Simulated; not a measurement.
# HfS2/HfS2 (1T bilayer): band gap by G0W0 on PBEsol, part 2 of 2

Aim: the quasiparticle gap of HfS2/HfS2 (1T bilayer), starting from PBEsol.

PBEsol, then G0W0 on it, plane waves, PAW. Known limits of the many-body steps: not at the basis limit; coarse mesh for a sheet; no spin-orbit coupling.

So far. Step 3 (Bands along the symmetry lines): The gap is indirect, with the least direct gap 1.05 eV higher.

## Step 4: One-shot GW

Now the one-shot GW correction: screening in the RPA, then the self-energy of the levels asked for. This step takes PAW set soft_1 files.

This step: G0W0 on PBEsol, plane waves, PAW; PAW set soft_1.

Contents of input.yaml:

```yaml
crystal:
  lattice:
    - [3.5703808784, 0.0, 0.0]
    - [-1.7851904392, 3.0920405419, 0.0]
    - [0.0, 0.0, 40.5]
  atoms:
    - { symbol: Hf, position: [0.0, 0.0, 0.4290814333] }
    - { symbol: S, position: [0.3333333333, 0.6666666667, 0.4648810298] }
    - { symbol: S, position: [0.6666666667, 0.3333333333, 0.393216192] }
    - { symbol: Hf, position: [0.3333333333, 0.6666666667, 0.5709185667] }
    - { symbol: S, position: [0.6666666667, 0.3333333333, 0.606783808] }
    - { symbol: S, position: [0.0, 0.0, 0.5351189702] }
  periodic: [true, true, false]
kpoints:
  mp_grid: { grid: [6, 6, 1] }
hamiltonian:
  xc: pbesol
  pseudopotentials: { kind: paw, paw: { folder: soft_1 }, xc_functional: pbe }
scf:
  occupations: { method: fixed }
  convergence: { dr2_threshold: 1.0e-10 }
gw:
  n_empty_bands: 659
  ecut_chi: 75.0
  qp_bands: [v2, c2]
  qp_kpoints: band_edges
  screening: { model: contour_deformation }
```

Run with:

```console
$ dft run input.yaml --threads 8 --pin off --max-ram 17510MiB --backend cpu --events-out ev --progress --plain --runs-dir out
```

Numbers of over 12 decimals in the logs are rounded to 6 here.

Log:

```text
[...]
Crystal: 6 atoms, lattice volume = 447.110 Å³
Basis set: ecut = 420 eV, 8637 PW (Γ)
Bands: 46, of which v1, the nominal top of the filled ones, is band 38 counted from 1 (37 counted from 0)
Symmetry: 12 space group operations
[...]
k-points: 7 of 36
[...]
SCF iter   1: F=—  HF=-34748.147012 eV  |F-HF|=—  |Δ(HF+E_count)|=         —  Δρ=2.69e-2  dr2=4.84e0  ethr=3.10e-3  ⟨swp⟩=7.0  Hψ=1586  notcnv=0  defer=39
[...]
SCF iter  14: F=-34746.583194 eV  HF=-34746.583194 eV  |F-HF|=4.37e-11  |Δ(HF+E_count)|=  1.38e-10  Δρ=7.18e-8  dr2=2.50e-11  ethr=1.00e-12  ⟨swp⟩=33.0  Hψ=2054  notcnv=0
SCF 1 converged in 14 iterations: F = -34746.583194 eV  dr2 = 2.50e-11
[...]
G₀W₀ screening: q 1/7
[... further progress lines ...]
SCF converged after 14 iterations
Free energy (F): -34746.583194 eV
[...]
Internal energy: -34746.583194 eV  (E = F + TS)
E sigma→0 (E₀):  -34746.583194 eV
Fermi energy:    -6.200649 eV
[...]
--- Band table (eV; the first three rows and the last of 7) ---
  k-point 0: bands = [... 34 lower, -6.3059, -6.3059, -6.2006, -6.2006, -4.3118, -4.3118, -4.2878, -4.2878, ... 4 higher]
  k-point 1: bands = [... 34 lower, -7.0605, -6.9538, -6.8288, -6.5076, -4.5382, -4.3804, -3.5020, -3.4286, ... 4 higher]
  k-point 2: bands = [... 34 lower, -7.4199, -7.3441, -7.2706, -7.1895, -5.1869, -4.8555, -2.5375, -2.4620, ... 4 higher]
  k-point 6: bands = [... 34 lower, -8.2954, -8.2632, -7.8632, -7.8632, -3.4939, -3.4939, -2.8261, -2.6647, ... 4 higher]
--- G₀W₀: contour deformation, 7 samples at zero and on the imaginary axis and 1 off it, 36 q-points, 659 empty bands' worth ---
  eigenvalues of the whole cell's RPA ε∞ on this k-mesh (on a slab, of 1 + 4πα/V) = 1.2298, 4.5805, 4.5805; static W/v taken at q = 0 is 0.391903
  bands read: the sum over 697 bands ends inside a degenerate multiplet in 1 slot, whose members it reads at an even weight; the widest, k=6: bands 697 to 698 (counted from 1) at 1/2 each
  gw.qp_kpoints: band_edges: 4 of 7 stored k-points solved, in 1 pass; an edge of the gap read off the rows below is read off those points alone
    valence top: of the k-points left out ik 4 came nearest to being solved in a further pass, in band 38 (counted from 1, as in the quasiparticle table): it holds the edge there only if its correction is more favourable than any solved in that band by at least 0.685 eV; those differ by 0.081 eV
    conduction bottom: of the k-points left out ik 5 came nearest to being solved in a further pass, in band 39 (counted from 1, as in the quasiparticle table): it holds the edge there only if its correction is more favourable than any solved in that band by at least 1.003 eV; those differ by 0.169 eV
    ik  band        ε_KS         Σx   Σc(E_QP)       V_xc       Z   E_QP_lin       E_QP  E_QP is
     0    37     -6.2006   -18.6893     1.7938   -16.4900  0.7322    -6.6108    -6.6062  root
     0    38     -6.2006   -18.6893     1.7938   -16.4900  0.7322    -6.6108    -6.6062  root
     0    39     -4.3118   -10.8627    -4.5035   -16.1153  0.7364    -3.5423    -3.5627  root
     0    40     -4.3118   -10.8627    -4.5035   -16.1153  0.7364    -3.5423    -3.5627  root
     1    37     -6.8288   -18.1724     1.7438   -16.0384  0.7281    -7.2239    -7.2190  root
     1    38     -6.5076   -18.1740     2.0119   -15.7337  0.7234    -6.9417    -6.9360  root
     1    39     -4.5382   -10.4625    -4.2345   -15.3771  0.7390    -3.8421    -3.8581  root
     1    40     -4.3804   -10.6886    -4.2965   -15.6832  0.7356    -3.6650    -3.6823  root
     2    37     -7.2706   -18.4664     2.1299   -15.8815  0.7226    -7.7325    -7.7255  root
     2    38     -7.1895   -18.1894     2.3156   -15.4111  0.7129    -7.6604    -7.6521  root
     2    39     -5.1869   -10.0839    -3.8460   -14.5394  0.7446    -4.5664    -4.5775  root
     2    40     -4.8555   -10.4945    -3.9984   -15.1433  0.7382    -4.1908    -4.2051  root
     3    37     -7.4262   -18.6159     2.3553   -15.7614  0.7185    -7.9346    -7.9253  root
     3    38     -7.2503   -18.7408     2.2934   -15.9611  0.7226    -7.7447    -7.7365  root
     3    39     -5.4052   -10.2969    -3.6170   -14.4939  0.7439    -4.8159    -4.8254  root
     3    40     -5.0547   -10.5556    -3.8546   -15.0428  0.7384    -4.4094    -4.4220  root
```

Wall time 5.2 min (8 threads of Arm Neoverse V1, shared host); peak memory 8.7 GiB.

This step gave:

```yaml
bands_summed: 697
plane_waves_in_the_screening_matrix: 711
q_points_in_the_mesh: 36
g0w0_gap_on_the_mesh: 1.781 eV
k_of_the_valence_top: 0, 0, 0
k_of_the_conduction_bottom: 0, -0.5, 0
starting_gap_on_the_mesh: 0.7954 eV
z_at_the_valence_top: 0.7322
z_at_the_conduction_bottom: 0.7439
least_direct_g0w0_gap_on_the_computed_points: 2.911 eV
```

The gap on the mesh goes from 0.80 eV to 1.78 eV, a correction of +0.99 eV. Between the two edge states, bare exchange in place of the xc potential would open the gap by 6.40 eV, and correlation takes back 5.41 eV.

Limits: finite bands, cutoff and mesh; coarse mesh for a sheet; no spin-orbit coupling. v1 is the top filled band, c1 the lowest empty one. Levels before and after the correction, in eV, zero at the valence-band top of each column:

|  | conduction bottom | valence top |
| --- | --- | --- |
| Kohn-Sham | 0.80 | 0.00 |
| G0W0 | 1.78 | 0.00 |

|  | level | occupation | energy (eV) |
| --- | --- | --- | --- |
| Kohn-Sham | Γ v2-v1 | 2 | 0.000 |
| Kohn-Sham | Γ c1-c2 | 0 | 1.889 |
| Kohn-Sham | (0 -0.5 0) v2 | 2 | -1.226 |
| Kohn-Sham | (0 -0.5 0) v1 | 2 | -1.050 |
| Kohn-Sham | (0 -0.5 0) c1 | 0 | 0.795 |
| Kohn-Sham | (0 -0.5 0) c2 | 0 | 1.146 |
| G0W0 | Γ v2-v1 | 2 | 0.000 |
| G0W0 | Γ c1-c2 | 0 | 3.043 |
| G0W0 | (0 -0.5 0) v2 | 2 | -1.319 |
| G0W0 | (0 -0.5 0) v1 | 2 | -1.130 |
| G0W0 | (0 -0.5 0) c1 | 0 | 1.781 |
| G0W0 | (0 -0.5 0) c2 | 0 | 2.184 |

The parts of the quasiparticle energy at the two band edges (eV; QP = start + Σx + Σc − Vxc):

| run | edge | start | Σx | Σc | Vxc | Z | QP |
| --- | --- | --- | --- | --- | --- | --- | --- |
| G0W0 | valence top | -6.20 | -18.69 | 1.79 | -16.49 | 0.73 | -6.61 |
| G0W0 | conduction bottom | -5.41 | -10.30 | -3.62 | -14.49 | 0.74 | -4.83 |

## Step 5: Spin-orbit coupling

Spin-orbit coupling can split or shift the edges; a non-collinear run measures by how much.

This step: DFT, PBEsol with spin-orbit coupling, plane waves, PAW; PAW set soft_1.

Changes to input.yaml since step 4:

```diff
@@ -15,13 +15,17 @@
   mp_grid: { grid: [6, 6, 1] }
+  band_path:
+    path: [[0.0, 0.0, 0.0], [0.5, 0.0, 0.0], [0.3333333333, 0.3333333333, 0.0]]
+    npoints: 1
 hamiltonian:
   xc: pbesol
-  pseudopotentials: { kind: paw, paw: { folder: soft_1 }, xc_functional: pbe }
+  pseudopotentials: { kind: paw_fr, paw: { folder: soft_1 }, xc_functional: pbe }
 scf:
-  occupations: { method: fixed }
-  convergence: { dr2_threshold: 1.0e-10 }
-gw:
-  n_empty_bands: 659
-  ecut_chi: 75.0
-  qp_bands: [v2, c2]
-  qp_kpoints: band_edges
-  screening: { model: contour_deformation }
+  occupations: { method: fermi_dirac, width: 0.02 }
+  n_extra_bands: 12
+magnetization:
+  noncollinear: true
+  spin_orbit: true
+output:
+  eigenvalues: true
+  forces: true
+  stress: true
```

Log:

```text
[...]
non-collinear run that drives no moment, with spin-orbit: no starting moment large enough to seed its density (crystal.atoms[].spin), no starting occupations that ask for one, no magnetisation constraint and no magnetic field, so the semilocal B_xc is pinned to zero
Crystal: 6 atoms, lattice volume = 447.110 Å³
Basis set: ecut = 420 eV, 8637 PW (Γ), exchange–correlation on 48×48×576 points (8 copies of the dense FFT grid, shifted against one another)
Bands: 88, of which v1, the nominal top of the filled ones, is band 76 counted from 1 (75 counted from 0)
Symmetry: 12 space group operations + 12 with time reversal
[...]
k-points: 7 of 36
Projection manifold: j_resolved (fully-relativistic pseudo-atomic orbitals)
[...]
SCF iter   1: F=—  HF=-34784.612141 eV  |F-HF|=—  |Δ(HF+E_count)|=         —  Δρ=2.70e-2  dr2=4.83e0  dr2_m=0.00e0 (ungated)  ethr=3.10e-3  |M|=0.00e0 ∫|m|=0.00e0 μB  |m|>n=0.0e0 m-floor=0.0e0 τ_xc=0.0e0  β_m=0.30  ⟨swp⟩=12.0  Hψ=2106  notcnv=0
[...]
spin=Noncollinear: Resta preconditioning applied to the charge; magnetization (m_x, m_y, m_z) channels mix plain (no charge-response kernel on spin).
SCF iter   2: F=—  HF=-34783.463427 eV  |F-HF|=—  |Δ(HF+E_count)|=    1.15e0  Δρ=1.57e-2  dr2=1.39e0  dr2_m=0.00e0 (ungated)  ethr=3.10e-3  |M|=0.00e0 ∫|m|=0.00e0 μB  |m|>n=0.0e0 m-floor=0.0e0 τ_xc=0.0e0  β_m=0.45  ⟨swp⟩=4.1  Hψ=653  notcnv=0  defer=48
[...]
SCF iter  11: F=-34783.067663 eV  HF=-34783.067663 eV  |F-HF|=7.97e-9  |Δ(HF+E_count)|=   2.11e-8  Δρ=1.66e-6  dr2=1.38e-8  dr2_m=0.00e0 (ungated)  ethr=1.32e-10  |M|=0.00e0 ∫|m|=0.00e0 μB  |m|>n=0.0e0 m-floor=0.0e0 τ_xc=0.0e0  ⟨swp⟩=20.9  Hψ=2125  notcnv=0
SCF 1 converged in 11 iterations: F = -34783.067663 eV  dr2 = 1.38e-8
[...]
SCF converged after 11 iterations
Magnetization: |M| = 0.0000 μB,  M = (+0.0000, +0.0000, +0.0000) μB
Absolute magnetization: 0.0000 μB (∫|m|)
  site 0: m = (+0.0000, +0.0000, +0.0000) μB, |m| = 0.0000 μB  (R = 1.04 Å)
  site 1: m = (+0.0000, +0.0000, +0.0000) μB, |m| = 0.0000 μB  (R = 1.04 Å)
  site 2: m = (+0.0000, +0.0000, +0.0000) μB, |m| = 0.0000 μB  (R = 1.04 Å)
  site 3: m = (+0.0000, +0.0000, +0.0000) μB, |m| = 0.0000 μB  (R = 1.04 Å)
  site 4: m = (+0.0000, +0.0000, +0.0000) μB, |m| = 0.0000 μB  (R = 1.04 Å)
  site 5: m = (+0.0000, +0.0000, +0.0000) μB, |m| = 0.0000 μB  (R = 1.04 Å)
Free energy (F): -34783.067663 eV
[...]
Internal energy: -34783.067663 eV  (E = F + TS)
E sigma→0 (E₀):  -34783.067663 eV
Fermi energy:    -5.776283 eV
[...]
--- Forces (eV/Å), atoms counted from 1 ---
  atom   1  Hf    -0.00000000     0.00000000    -0.07658253
  atom   2  S     -0.00000000     0.00000000    -0.04213154
  atom   3  S     -0.00000000    -0.00000000    -0.04401293
  atom   4  Hf     0.00000000    -0.00000000     0.07658253
  atom   5  S      0.00000000     0.00000000     0.04401293
  atom   6  S     -0.00000000    -0.00000000     0.04213154
  max |Σ_I F_I| component: 1.85e-17 eV/Å
--- 2D stress c σ (N/m, compression-positive) ---
        2.020522      -0.000000       0.000000
       -0.000000       2.020522       0.000000
        0.000000       0.000000       0.000000
  P = ½ c Tr σ = 2.0205 N/m
--- Band table (eV; the first three rows and the last of 7) ---
  k-point 0: bands = [... 72 lower, -6.2376, -6.2376, -6.1319, -6.1319, -4.3311, -4.3311, -4.3102, -4.3102, ... 8 higher]
  k-point 1: bands = [... 72 lower, -6.8341, -6.8341, -6.4970, -6.4970, -4.5337, -4.5337, -4.3794, -4.3794, ... 8 higher]
  k-point 2: bands = [... 72 lower, -7.2197, -7.2197, -7.1618, -7.1618, -5.1797, -5.1797, -4.8498, -4.8498, ... 8 higher]
  k-point 6: bands = [... 72 lower, -7.8630, -7.8630, -7.8489, -7.8489, -3.5028, -3.5028, -3.4946, -3.4946, ... 8 higher]
```

The job ended after 21 s (8 threads; peak memory 3.2 GiB).

Numbers from this step:

```yaml
gap: 0.7331 eV
valence_top_at: Γ
conduction_bottom_at: M
least_direct_gap: 1.801 eV
cell_height: 40.5 Å
thickness_between_outer_atoms: 8.649 Å
ionisation_potential_top_face: 6.132 eV
electron_affinity_top_face: 5.399 eV
```

The gap stands −0.06 eV against PBEsol.

With spin-orbit coupling the PBEsol gap goes from 0.795 eV to 0.733 eV, a change of −0.062 eV, read at the same corners and edge points and on the mesh. Added to the G0W0 gap, 1.781 eV, it gives 1.719 eV.

## Step 6: What came out

```yaml
pbesol_gap: 0.80 eV, indirect
g0w0_gap_on_the_mesh: 1.78 eV, from k = Γ to k = (0.000, -0.500, 0.000)
with_the_spin_orbit_change: 1.72 eV
gw_settings: 6×6×1 mesh, 659 empty bands, screening to 75 eV, PAW set soft_1 files
known_limits: not at the basis limit; coarse mesh for a sheet
```

**Reading.** The correction moves the gap on the mesh from 0.80 eV to 1.78 eV (+0.99 eV): the valence edge shifts by −0.41 eV and the conduction edge by +0.58 eV on the run's own scale; in a sheet such absolute shifts are far from their band limit. Z is 0.73 and 0.74 at the edges, as usual for well-defined quasiparticles. The GW step took 5.2 min, about 64 times the 4.9 s of the PBEsol step. The run is at finite bands, cutoff and mesh; with a second rung (304 bands and 41 eV gave 1.70 eV, 697 bands and 75 eV 1.78 eV), a line in one over the bands estimates the limit at 1.85 eV on this mesh. The mesh in the plane is coarse for a sheet; gap and any exciton binding can still move on denser ones.

[Paths, hosts, dates, memory and timing lines, banners, echoed tables and standing remarks are left out of the program output.]

[Logs are printed without paths, hosts, clocks, repeated set-up lines and the standing remarks that a program may print on its own settings, such as how far it seeks lower states.]

[Runs of the session that timed out or met a known fault of the program may be left out.]

[Cells called generated may have been cut or substituted from an entry of the Crystallography Open Database or the Materials Project.]

[Hosts, paths, dates, database ids (printed as entryN), source tags and the programs' standing remarks are cut or masked in the printed files.]
